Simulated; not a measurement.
**Simulated XPS, UPS and emission spectra of CsPbCl3**

Wanted: projected DOS of CsPbCl3, weighted into photoemission and X-ray emission spectra, at several levels of theory.

Calculated with an electronic-structure code; DFT, PBE, plane-wave PAW, default files, scalar-relativistic, in the first sound run; inputs show where later runs differ.

### Step 1. The starting structure

The structure is cubic, space group Pm-3m (No. 221). Conventional cell: a = 5.605 Å, b = 5.605 Å, c = 5.605 Å, α = 90.00°, β = 90.00°, γ = 90.00°. Nearest to Pb lie 6 Cl at 2.80 Å. Nearest to Cs lie 12 Cl at 3.96 Å. Cl has 2 Pb at 2.80 Å and 4 Cs at 3.96 Å nearest. Farther neighbours and most contacts between anions are not listed.

As a file:

```cif
data_structure
_symmetry_space_group_name_H-M 'P 1'
_symmetry_Int_Tables_number 1
_cell_length_a 5.6050
_cell_length_b 5.6050
_cell_length_c 5.6050
_cell_angle_alpha 90.000
_cell_angle_beta 90.000
_cell_angle_gamma 90.000
_cell_volume 176.09
loop_
_atom_site_label
_atom_site_type_symbol
_atom_site_fract_x
_atom_site_fract_y
_atom_site_fract_z
_atom_site_occupancy
Pb1 Pb 0.50000 0.50000 0.50000 1
Cs2 Cs 0.00000 0.00000 0.00000 1
Cl3 Cl 0.50000 0.00000 0.50000 1
Cl4 Cl 0.00000 0.50000 0.50000 1
Cl5 Cl 0.50000 0.50000 0.00000 1
```

### Step 2. Self-consistent run, DOS and bands

First the ground state, then the DOS by atom and shell, which the cross sections turn into spectra. The DOS is taken on a denser mesh than the density.

The input, input.yaml:

```yaml
crystal:
  lattice:
    - [5.605, 0.0, 0.0]
    - [0.0, 5.605, 0.0]
    - [0.0, 0.0, 5.605]
  atoms:
    - { symbol: Pb, position: [0.5, 0.5, 0.5] }
    - { symbol: Cs, position: [0.0, 0.0, 0.0] }
    - { symbol: Cl, position: [0.5, 0.0, 0.5] }
    - { symbol: Cl, position: [0.0, 0.5, 0.5] }
    - { symbol: Cl, position: [0.5, 0.5, 0.0] }
kpoints:
  mp_grid: { grid: [6, 6, 6] }
  band_path:
    path:
      - [[0.0, 0.0, 0.0], [0.0, 0.5, 0.0], [0.5, 0.5, 0.0], [0.0, 0.0, 0.0], [0.5, 0.5, 0.5], [0.0, 0.5, 0.0]]
      - [[0.5, 0.5, 0.5], [0.5, 0.5, 0.0]]
    npoints: 15
scf:
  occupations: { method: fermi_dirac, width: 0.02 }
  n_extra_bands: 14
hamiltonian:
  xc: pbe
  pseudopotentials: { kind: paw }
output:
  forces: true
  stress: true
  dos:
    projected: true
    de: 0.05
    e_range: [-28, 12]
    nscf_kmesh: { grid: [8, 8, 8] }
  fatbands: true
  write_density: true
  write_potential: true
  elf: true
  volumetric_format: npy
```

Command:

```
$ dft run input.yaml --threads 2 --pin off --max-ram 4096MiB --backend cpu --events-out ev --progress --plain --runs-dir out
```

Numbers of over 12 decimals in the logs are rounded to 6 here.

Output:

```text
scf.n_extra_bands = 14 over 22 filled bands (N_el = 44.0): the run solves 36 bands
Engine: dft, aarch64-unknown-linux-gnu
Pseudopotentials: kind: paw
Pseudopotential: Pb, paw, valence charge 14, recommended cutoff 420 eV (normal), Pb.paw
Pseudopotential: Cs, paw, valence charge 9, recommended cutoff 420 eV (normal), Cs.paw
Pseudopotential: Cl, paw, valence charge 7, recommended cutoff 420 eV (normal), Cl.paw
Functional definition: PBE
  parameter kappa = 0.804
  parameter beta = 0.066725
  exchange = pbe_x(kappa = kappa, mu = beta*pi^2/3)
  correlation = pbe_c(beta = beta)
Crystal: 5 atoms, lattice volume = 176.087 Å³
Basis set: ecut = 420 eV, 3407 PW (Γ), exchange–correlation on 80×80×80 points (8 copies of the dense FFT grid, shifted against one another)
Bands: 36, of which v1, the nominal top of the filled ones, is band 22 counted from 1 (21 counted from 0)
Symmetry: 48 space group operations
Space group: Pm-3m (ITA 221), of the structure as read, at distance tolerance 5.6e-5 Å
k-points: 20 of 216
Non-local potential: Pb, projectors of the file, l = 0: 2, l = 1: 2, l = 2: 2, l = 3: 2
Non-local potential: Cs, projectors of the file, l = 0: 3, l = 1: 2, l = 2: 2, l = 3: 2
Non-local potential: Cl, projectors of the file, l = 0: 2, l = 1: 2, l = 2: 2
PAW form: soft (Blöchl's): semilocal exchange-correlation on the pseudo side does not see the compensation charge
PAW one-centre angular grid: Pb, 590 points (default); XC on 64 Gauss nodes
PAW one-centre angular grid: Cs, 194 points (default); XC on 64 Gauss nodes
PAW one-centre angular grid: Cl, 110 points (default); XC on 64 Gauss nodes
Initial density: superposition of atomic densities (neutral atoms: chi_scale 0, normalization atom), corrected by the library's trained network
Initial wavefunctions: pseudopotential atomic-orbital guess
Functional: x = pbe(κ = 0.804, μ = 0.219515), c = pbe(β = 0.066725)
SCF iter   1: F=—  HF=-20823.276795 eV  |F-HF|=—  |Δ(HF+E_count)|=         —  Δρ=4.82e-4  dr2=3.57e-4  ethr=1.77e-3  ⟨swp⟩=7.4  Hψ=3918  notcnv=0  defer=37
preconditioner: auto → Resta (q_TF=auto, 2.165 Å⁻¹)  ε∞=2.4  [insulator: Δε(μ)=1.936 eV  Ē_g=15.081 eV  σ=0.020 eV  W_gap=1.00  n_scr=26 (ndim 8)  ℏωp=18.1 eV  f_vac=0.062  D(μ)=0.00/eV (n_scr^D=0)  ε∞_Penn≈2.4]
SCF iter   2: F=—  HF=-20823.276019 eV  |F-HF|=—  |Δ(HF+E_count)|=   7.76e-4  Δρ=2.09e-4  dr2=5.27e-5  ethr=8.11e-7  ⟨swp⟩=3.0  Hψ=1697  notcnv=0  defer=102
SCF iter   3: F=—  HF=-20823.276039 eV  |F-HF|=—  |Δ(HF+E_count)|=   2.00e-5  Δρ=1.04e-4  dr2=1.03e-5  ethr=1.20e-7  ⟨swp⟩=2.0  Hψ=1000  notcnv=0  defer=102
SCF iter   4: F=—  HF=-20823.276069 eV  |F-HF|=—  |Δ(HF+E_count)|=   3.00e-5  Δρ=2.26e-5  dr2=5.15e-7  ethr=2.33e-8  ⟨swp⟩=2.0  Hψ=1027  notcnv=0  defer=102
iter 5 did not close the SCF: its close was put off for the readings that it lacked (scf_convergence_deferred on its scf_iter line)
SCF iter   5: F=-20823.276071 eV  HF=-20823.276071 eV  |F-HF|=1.19e-8  |Δ(HF+E_count)|=   2.28e-6  Δρ=5.68e-6  dr2=5.90e-8  ethr=1.17e-9  ⟨swp⟩=2.0  Hψ=937  notcnv=0  defer=102
SCF iter   6: F=-20823.276071 eV  HF=-20823.276071 eV  |F-HF|=2.47e-9  |Δ(HF+E_count)|=   3.35e-8  Δρ=7.24e-7  dr2=1.66e-9  ethr=1.34e-10  ⟨swp⟩=13.7  Hψ=5359  notcnv=0
SCF 1 converged in 6 iterations: F = -20823.276071 eV  dr2 = 1.66e-9
  greatest PAW one-centre occupation: 0.983 electrons in one spin orbital (limit 2), on the Pb atom at site 0 (counted from 0), in its partial waves of l = 2
NSCF: frozen V_eff on 92 k-points
NSCF: frozen V_eff on 35 k-points
SCF converged after 6 iterations
Free energy (F): -20823.276071 eV
Harris-Foulkes:  -20823.276071 eV  (|F-HF|=2.47e-9)
Internal energy: -20823.276071 eV  (E = F + TS)
E sigma→0 (E₀):  -20823.276071 eV
Fermi energy:    5.074807 eV
--- Per-component energies (eV) ---
  E_band       = -234.068919
  E_kinetic    = 913.551442
  E_local      = -2668.211047  (includes V_loc(G=0)·N_el)
  E_nonlocal   = 465.770556
  E_hartree    = 1011.067110
  E_xc         = -718.519797
  E_vxc        = -627.181082  (∫ρ·V_xc dr)
  E_paw        = -17446.735347  (= ΣΔE_a)
  E_vpaw       = -340.131525  (= ΣTr[D̂ρ^β])
  E_aug_tail   = 0.000317  (compensation charges beyond the density's cutoff)
  E_ewald      = -2380.199303
  E_smearing   = -0.000000  (= −TS)
  E_closure    = 0.000000  (closes the sum)
  Σ components = -20823.276071   (vs F -20823.276071, Δ=0.00e0)
--- Forces (eV/Å), atoms counted from 1 ---
  atom   1  Pb     0.00000000    -0.00000000     0.00000000
  atom   2  Cs     0.00000000     0.00000000     0.00000000
  atom   3  Cl     0.00000000    -0.00000000     0.00000000
  atom   4  Cl     0.00000000     0.00000000    -0.00000000
  atom   5  Cl     0.00000000     0.00000000     0.00000000
  max |Σ_I F_I| component: 2.60e-28 eV/Å
--- Stress (GPa, compression-positive) ---
        1.772224       0.000000       0.000000
        0.000000       1.772224       0.000000
        0.000000       0.000000       1.772224
  P = ⅓ Tr σ = 1.7722 GPa (17.722 kbar)
--- Band table (eV; the first three rows and the last of 20) ---
  k-point 0: bands = [... 18 lower, 1.4660, 1.5732, 1.5732, 1.5732, 7.4558, 8.3909, 8.3909, 9.3007, ... 10 higher]
  k-point 1: bands = [... 18 lower, 1.4415, 1.5459, 1.5459, 1.5843, 7.7137, 8.5769, 8.5841, 9.3842, ... 10 higher]
  k-point 2: bands = [... 18 lower, 1.3926, 1.4909, 1.4909, 1.9277, 7.8638, 8.5303, 9.0303, 9.1456, ... 10 higher]
  k-point 19: bands = [... 18 lower, 1.8931, 1.8931, 1.8931, 4.1205, 6.0511, 6.0511, 6.0511, 9.2130, ... 10 higher]
```

It took 17 s on 2 threads of Arm Neoverse V2, shared host; peak memory 0.6 GiB.

Numbers from this step:

```yaml
free_energy: -20823.2761 eV
fermi_energy: 5.075 eV
symmetry_operations: 48
pressure: 1.772 GPa
gap_on_the_k_mesh: 1.931 eV
zero_of_energy: valence-band maximum
share_of_occupied_states_in_no_projected_shell: 0.0029 of the occupied states in the window
gap_on_the_path: 1.931 eV
least_direct_gap_on_the_path: 1.931 eV
valence_top_on_path: 0 eV
```

Electronic bands along the path, in eV, zero at the valence-band maximum; v1 is the highest filled band, c1 the lowest empty one:

| point | v4 | v3 | v2 | v1 | c1 | c2 | c3 | c4 |
| --- | --- | --- | --- | --- | --- | --- | --- | --- |
| Γ | -2.65 | -2.55 | -2.55 | -2.55 | 3.33 | 4.27 | 4.27 | 5.18 |
| 0.47 of the way | -2.70 | -2.60 | -2.60 | -2.48 | 3.79 | 4.61 | 4.63 | 4.92 |
| X | -2.75 | -2.66 | -2.66 | -1.70 | 3.02 | 4.67 | 5.18 | 5.32 |
| 0.47 of the way | -2.73 | -2.67 | -2.44 | -1.49 | 2.79 | 4.21 | 5.09 | 5.12 |
| M | -2.84 | -2.77 | -2.24 | -0.82 | 2.52 | 2.52 | 4.92 | 5.37 |
| 0.47 of the way | -2.69 | -2.64 | -2.43 | -2.17 | 4.02 | 4.07 | 4.65 | 5.08 |
| Γ | -2.65 | -2.55 | -2.55 | -2.55 | 3.33 | 4.27 | 4.27 | 5.18 |
| 0.53 of the way | -2.45 | -2.45 | -2.43 | -1.96 | 3.71 | 3.71 | 3.85 | 4.92 |
| R | -2.23 | -2.23 | -2.23 | 0.00 | 1.93 | 1.93 | 1.93 | 5.09 |
| 0.53 of the way | -2.53 | -2.50 | -2.40 | -1.32 | 2.54 | 3.84 | 3.99 | 5.17 |
| X | -2.75 | -2.66 | -2.66 | -1.70 | 3.02 | 4.67 | 5.18 | 5.32 |
| jump to R | -2.23 | -2.23 | -2.23 | 0.00 | 1.93 | 1.93 | 1.93 | 5.09 |
| 0.47 of the way | -2.43 | -2.43 | -2.23 | -0.58 | 2.19 | 2.19 | 3.35 | 5.41 |
| M | -2.84 | -2.77 | -2.24 | -0.82 | 2.52 | 2.52 | 4.92 | 5.37 |

Of the projections kept (Pb s, Pb p, Cs s, Cs p, Cl s, Cl p, not projected), the largest for each band there; the rest of the weight can lie on other orbitals:

| point | v4 | v3 | v2 | v1 | c1 | c2 | c3 | c4 |
| --- | --- | --- | --- | --- | --- | --- | --- | --- |
| Γ | Cl p 1.00 | Cl p 0.99 | Cl p 0.99 | Cl p 0.99 | Cs s 0.82 | not projected 1.00 | not projected 1.00 | not projected 1.00 |
| X | Cl p 0.99 | Cl p 0.99 | Cl p 0.99 | Cl p 0.79 | Pb p 0.78 | Cs s 0.74 | not projected 0.99 | Pb p 0.62 |
| M | Cl p 0.99 | Cl p 0.98 | Cl p 1.00 | Cl p 0.71 | Pb p 0.78 | Pb p 0.78 | Pb p 0.68 | not projected 1.00 |
| Γ | Cl p 1.00 | Cl p 0.99 | Cl p 0.99 | Cl p 0.99 | Cs s 0.82 | not projected 1.00 | not projected 1.00 | not projected 1.00 |
| R | Cl p 1.00 | Cl p 1.00 | Cl p 1.00 | Cl p 0.66 | Pb p 0.86 | Pb p 0.86 | Pb p 0.86 | Cs s 0.79 |
| X | Cl p 0.99 | Cl p 0.99 | Cl p 0.99 | Cl p 0.79 | Pb p 0.78 | Cs s 0.74 | not projected 0.99 | Pb p 0.62 |

The DOS has structure finer than the step of the table below, so its rows give means over 1 eV, whole bins alone (the curve runs from -22.8 to 7.98 eV). Peaks (eV: height): total -21.3: 20, -16.6: 62.7, -8.2: 32.8, -2.6: 22.5; Cl 3p -3.3: 8.67, -2.6: 22.0; Cs 5p -8.2: 30.4; Pb 6s -14.9: 0.354, -8.2: 1.21, -1.6: 0.330; Pb 6p 3.0: 1.80, 4.6: 1.34, 5.0: 1.74, 5.2: 1.94.

* holds the states left over by the projection beside any projected weight of its own. Table of DOS by E, zero at the valence-band maximum; means over each step; 7 of 10 lines; values in states/eV/cell:

| E (eV) | total | Cl 3p | Cs 5p | Pb 6s | Pb 6p | Cs 6p* | Cl 3s |
| --- | --- | --- | --- | --- | --- | --- | --- |
| -22 | 0 | 0 | 0 | 0 | 0 | 0 | 0 |
| -21 | 2.00 | 0.00232 | 0 | 2.6e-5 | 0.00592 | 0 | 1.1e-4 |
| -20 | 0 | 0 | 0 | 0 | 0 | 0 | 0 |
| -19 | 0 | 0 | 0 | 0 | 0 | 0 | 0 |
| -18 | 0 | 0 | 0 | 0 | 0 | 0 | 0 |
| -17 | 10.0 | 0.0307 | 7.8e-5 | 0.00148 | 0.00666 | 0 | 0.225 |
| -16 | 0 | 0 | 0 | 0 | 0 | 0 | 0 |
| -15 | 4.51 | 0.0101 | 0.00283 | 0.0971 | 0.252 | 0 | 3.96 |
| -14 | 1.49 | 0.00120 | 1.4e-4 | 0.00293 | 0.0337 | 0 | 1.33 |
| -13 | 0 | 0 | 0 | 0 | 0 | 0 | 0 |
| -12 | 0 | 0 | 0 | 0 | 0 | 0 | 0 |
| -11 | 0 | 0 | 0 | 0 | 0 | 0 | 0 |
| -10 | 0 | 0 | 0 | 0 | 0 | 0 | 0 |
| -9 | 0.311 | 0.0957 | 0.00305 | 0.203 | 0.00219 | 6.0e-4 | 0.00615 |
| -8 | 7.46 | 0.418 | 5.92 | 0.994 | 0.0322 | 0.00486 | 0.0821 |
| -7 | 0.232 | 0.0364 | 8.8e-4 | 0.171 | 0.00420 | 8.0e-4 | 0.0175 |
| -6 | 0 | 0 | 0 | 0 | 0 | 0 | 0 |
| -5 | 0.642 | 0.475 | 0 | 5.2e-4 | 0.159 | 0.00637 | 9.6e-4 |
| -4 | 2.98 | 2.30 | 0 | 0.0424 | 0.557 | 0.0300 | 0.0280 |
| -3 | 10.2 | 9.72 | 0 | 0.0326 | 0.168 | 0.120 | 0.0289 |
| -2 | 3.42 | 3.12 | 0 | 0.195 | 0.0622 | 0.0217 | 0.01000 |
| -1 | 0.749 | 0.487 | 0 | 0.192 | 0.0499 | 0.00810 | 0.00927 |
| 0 | 0.0283 | 0.0173 | 0 | 0.00863 | 0.00176 | 2.2e-4 | 2.9e-4 |
| 1 | 0 | 0 | 0 | 0 | 0 | 0 | 0 |
| 2 | 0.338 | 0.0158 | 0 | 3.9e-4 | 0.275 | 0.0188 | 0.0284 |
| 3 | 1.95 | 0.210 | 0 | 0.0136 | 1.45 | 0.112 | 0.135 |
| 4 | 2.11 | 0.287 | 0 | 0.0251 | 1.05 | 0.291 | 0.0908 |
| 5 | 5.69 | 0.448 | 0 | 0.00525 | 1.24 | 3.02 | 0.0281 |
| 6 | 6.90 | 0.155 | 0 | 0.00437 | 0.324 | 6.17 | 0.00556 |
| 7 | 2.73 | 0.0267 | 0 | 0.00152 | 0.0503 | 2.59 | 0.00220 |

Simulated valence spectra by photon energy, shown to 13 eV, since a deeper line would dwarf them at some energies; the 100 % can be that line's tail at the edge; this run's widths, added to any smearing of the DOS itself: Gaussian 0.1 eV, Lorentzian 0.1 eV plus 0.03 an eV of depth. Table of intensity by binding energy, zero at the valence-band maximum; values in % of the maximum within 13 eV:

| binding energy (eV) | 21.2 eV | 40.8 eV | 100 eV | 1486.7 eV | 9251.7 eV |
| --- | --- | --- | --- | --- | --- |
| -1.0 | 0.254 | 0.706 | 0.329 | 0.297 | 0.169 |
| -0.5 | 0.348 | 0.803 | 0.428 | 0.360 | 0.199 |
| 0.0 | 0.544 | 0.972 | 0.627 | 0.486 | 0.270 |
| 0.5 | 1.59 | 1.74 | 1.66 | 1.20 | 0.845 |
| 1.0 | 5.08 | 4.33 | 5.12 | 3.54 | 2.62 |
| 1.5 | 8.66 | 6.99 | 8.70 | 5.63 | 3.65 |
| 2.0 | 12.9 | 9.39 | 13.0 | 7.21 | 2.92 |
| 2.5 | 86.3 | 53.9 | 86.3 | 41.3 | 6.69 |
| 3.0 | 59.1 | 39.4 | 59.2 | 29.0 | 5.22 |
| 3.5 | 29.4 | 21.6 | 29.4 | 15.6 | 4.72 |
| 4.0 | 16.0 | 13.3 | 15.6 | 9.02 | 3.78 |
| 4.5 | 19.7 | 15.8 | 18.7 | 10.9 | 4.96 |
| 5.0 | 2.47 | 3.26 | 2.61 | 1.93 | 1.07 |
| 5.5 | 0.930 | 2.39 | 1.21 | 1.30 | 0.919 |
| 6.0 | 0.545 | 2.48 | 0.943 | 1.41 | 1.16 |
| 6.5 | 0.392 | 3.03 | 0.986 | 1.95 | 1.84 |
| 7.0 | 0.494 | 4.68 | 1.63 | 3.91 | 4.33 |
| 7.5 | - | 10.5 | 4.02 | 10.5 | 12.1 |
| 8.0 | - | 61.1 | 17.6 | 61.4 | 62.6 |
| 8.5 | - | 29.8 | 9.31 | 29.4 | 30.6 |
| 9.0 | - | 7.92 | 2.39 | 6.34 | 6.57 |
| 9.5 | - | 5.09 | 1.15 | 2.89 | 2.69 |
| 10.0 | - | 4.67 | 0.898 | 2.05 | 1.75 |
| 10.5 | - | 4.90 | 0.859 | 1.82 | 1.43 |
| 11.0 | - | 5.51 | 0.916 | 1.84 | 1.37 |
| 11.5 | - | 6.48 | 1.05 | 2.05 | 1.45 |
| 12.0 | - | 7.91 | 1.28 | 2.45 | 1.68 |
| 12.5 | - | 10.0 | 1.68 | 3.15 | 2.10 |

Maxima picked by a test of local sharpness, so broad peaks and shoulders can be missing; peaks within 0.45 eV of a curve's cut are left out. Valence peaks, by row:

| photon energy (eV) | binding energy (eV) | height (% of the maximum within 13 eV) | main shell | its share (%) |
| --- | --- | --- | --- | --- |
| 21.2 | 4.396 | 21.31 | Cl 3p | 90.52 |
| 21.2 | 3.246 | 44.16 | Cl 3p | 98.33 |
| 21.2 | 2.596 | 100 | Cl 3p | 99.69 |
| 40.8 | 16.65 | 1525 | Pb 5d | 99.88 |
| 40.8 | 14.6 | 88.83 | Pb 5d | 74.56 |
| 40.8 | 8.196 | 100 | Cs 5p | 93.83 |
| 40.8 | 4.396 | 17.05 | Cl 3p | 67.45 |
| 40.8 | 3.296 | 30.88 | Cl 3p | 83.57 |
| 40.8 | 2.596 | 62.45 | Cl 3p | 95.08 |
| 100 | 21.35 | 5.227 | Cs 5s | 84.4 |
| 100 | 16.65 | 161.9 | Pb 5d | 98.63 |
| 100 | 14.65 | 33.21 | Cl 3s | 78.11 |
| 100 | 8.196 | 27.26 | Cs 5p | 82.04 |
| 100 | 4.396 | 20.27 | Cl 3p | 95.08 |
| 100 | 3.246 | 44.31 | Cl 3p | 97.84 |
| 100 | 2.596 | 100 | Cl 3p | 99.5 |
| 1487 | 21.35 | 18.48 | Cs 5s | 91.61 |
| 1487 | 16.65 | 316.1 | Pb 5d | 98.89 |
| 1487 | 14.65 | 57.52 | Cl 3s | 74.74 |
| 1487 | 8.196 | 100 | Cs 5p | 93.37 |
| 1487 | 4.396 | 11.73 | Cl 3p | 76.8 |
| 1487 | 3.296 | 22.61 | Cl 3p | 89.48 |
| 1487 | 2.596 | 47.77 | Cl 3p | 97.41 |
| 9252 | 21.35 | 28.73 | Cs 5s | 96.48 |
| 9252 | 16.65 | 202.8 | Pb 5d | 98.89 |
| 9252 | 14.65 | 36.36 | Cl 3s | 71.03 |
| 9252 | 8.196 | 100 | Cs 5p | 90.81 |
| 9252 | 4.396 | 5.301 | Pb 6p | 62.13 |
| 9252 | 3.346 | 5.457 | Cl 3p | 45.86 |
| 9252 | 2.596 | 7.502 | Cl 3p | 80.46 |

The intensity has structure finer than the step of the table below, so its rows give means over 1 eV, whole bins alone (the curve runs from -22.8 to 1.38 eV). Peaks (eV: height): Cl K-beta -2.7: 99.6; Cl L2,3 -14.6: 99.3.

Shapes are the site's partial DOS without matrix elements, which overweights lines from ligand s bands. Table of intensity by emission energy less the core level's binding energy, zero at the valence-band maximum; means over each step; values in % of the unpolarised maximum:

| emission energy less the core level's binding energy (eV) | Cl K-beta | Cl L2,3 |
| --- | --- | --- |
| -22 | 0.0837 | 0.213 |
| -21 | 0.0969 | 0.291 |
| -20 | 0.102 | 0.418 |
| -19 | 0.120 | 0.668 |
| -18 | 0.162 | 1.34 |
| -17 | 0.304 | 5.19 |
| -16 | 0.282 | 8.61 |
| -15 | 0.279 | 65.2 |
| -14 | 0.275 | 35.6 |
| -13 | 0.302 | 4.21 |
| -12 | 0.380 | 1.54 |
| -11 | 0.521 | 0.811 |
| -10 | 0.852 | 0.526 |
| -9 | 2.29 | 0.624 |
| -8 | 4.14 | 1.73 |
| -7 | 2.74 | 0.676 |
| -6 | 3.65 | 0.198 |
| -5 | 12.4 | 0.198 |
| -4 | 34.5 | 0.713 |
| -3 | 81.7 | 0.690 |
| -2 | 47.6 | 0.314 |
| -1 | 12.4 | 0.273 |
| 0 | 3.89 | 0.0691 |

Window up to 8.0 eV. Shell moments, by row:

| element | shell | occupied states an atom | centre of occupied part (eV) | rms width of occupied part (eV) | centre up to the window's top (eV) | rms width up to the window's top (eV) |
| --- | --- | --- | --- | --- | --- | --- |
| Pb | 6s | 1.941 | -6.879 | 3.305 | -6.599 | 3.696 |
| Pb | 6p | 1.335 | -6.354 | 4.723 | 1.637 | 5.048 |
| Pb | 5d | 9.997 | -16.56 | 0.8201 | -16.56 | 0.8818 |
| Cs | 5s | 1.989 | -21.35 | 0 | -21.35 | 0 |
| Cs | 6s | 0.2172 | -8.106 | 5.757 | 3.538 | 4.699 |
| Cs | 5p | 5.922 | -8.175 | 0.1585 | -8.175 | 0.1585 |
| Cs | 6p* | 0.1929 | -3.156 | 1.154 | 6.154 | 1.479 |
| Cl | 3s | 1.897 | -14.48 | 1.698 | -13.6 | 4.213 |
| Cl | 3p | 5.569 | -3.127 | 1.358 | -2.625 | 2.332 |

Broadened DOS, unweighted empty DOS against E, zero at the valence-band maximum; read off at these points:

E (eV), broadened DOS, unweighted empty DOS (states/eV/cell) and a bar:
```
    -0.97       0.00 
    -0.77       0.00 
    -0.47       0.00 
    -0.27       0.00 
    -0.07       0.00 
     0.03       0.00 
     0.13       0.00 
     0.43       0.00 
     0.63       0.00 
     0.83       0.00 
     1.03       0.00 
     1.33       0.00 
     1.53       0.00 
     1.73       0.04 
     2.03       0.28 #
     2.23       0.66 ###
     2.43       1.18 #####
     2.63       1.73 #######
     2.93       2.10 ########
     3.13       1.99 ########
     3.33       1.83 #######
     3.53       1.86 #######
     3.83       2.08 ########
     4.03       2.07 ########
     4.23       2.22 #########
     4.43       2.81 ###########
     4.73       3.90 ################
     4.93       5.15 #####################
     5.13       6.80 ###########################
     5.33       7.49 ##############################
     5.43       7.40 ##############################
     5.63       6.88 ############################
     5.83       6.31 #########################
     6.03       6.50 ##########################
     6.23       7.00 ############################
     6.33       6.76 ###########################
     6.53       5.09 ####################
     6.73       3.20 #############
     6.93       2.50 ##########
     7.23       2.77 ###########
     7.43       3.11 ############
```

ELF in the ac plane at fractional y = 0.500, with atoms of Pb and Cl within 0.2 Å of it. It is the smooth field of the valence electrons, not physical close to the nuclei.

Ten even steps from '_' (0.00) to '@' (0.88), each cell a mean:
```
______--##@@@@##**%%@@%%++..____
______..++%%@@@@@@@@@@##--______
::..____..++##%%%%##**--..____..
**++::____..::------::____..--++
@@%%++::__..::----::::..__--##%%
@@@@%%==..--==========::::**@@@@
%%@@@@++::====....::==::--##@@%%
==%%@@**::==--____..==----%%@@**
**%%@@**::==--____..==----%%@@##
@@@@%%++..--==----====::::##@@@@
@@@@##--..::--======--....++%%@@
##**--____....::::::..____..++##
--::______--++****++==::____..--
________--##%%@@@@@@%%++::______
______::**@@@@%%%%@@@@%%++..____
______--##@@@@**==%%@@@@**::____
```
Columns run along a (5.6 Å), rows up along c (5.6 Å). Atoms in or near the plane, at fractional coordinates: Pb at (0.50, 0.50), Cl at (0.00, 0.50), Cl at (0.50, 0.00).

[end of part 1 of 3]

[Logs are printed without paths, hosts, clocks, repeated set-up lines and the standing remarks that a program may print on its own settings, such as how far it seeks lower states.]

[Hosts, paths, dates, database ids (printed as entryN), source tags and the programs' standing remarks are cut or masked in the printed files.]

[Maps of the electrostatic potential energy from the program leave out the sawtooth potential of an applied field or a dipole correction, so their vacuum need not be flat; work functions include it.]

[Peak lists hold at most the 14 tallest peaks of each spectrum; further lines can be left out.]
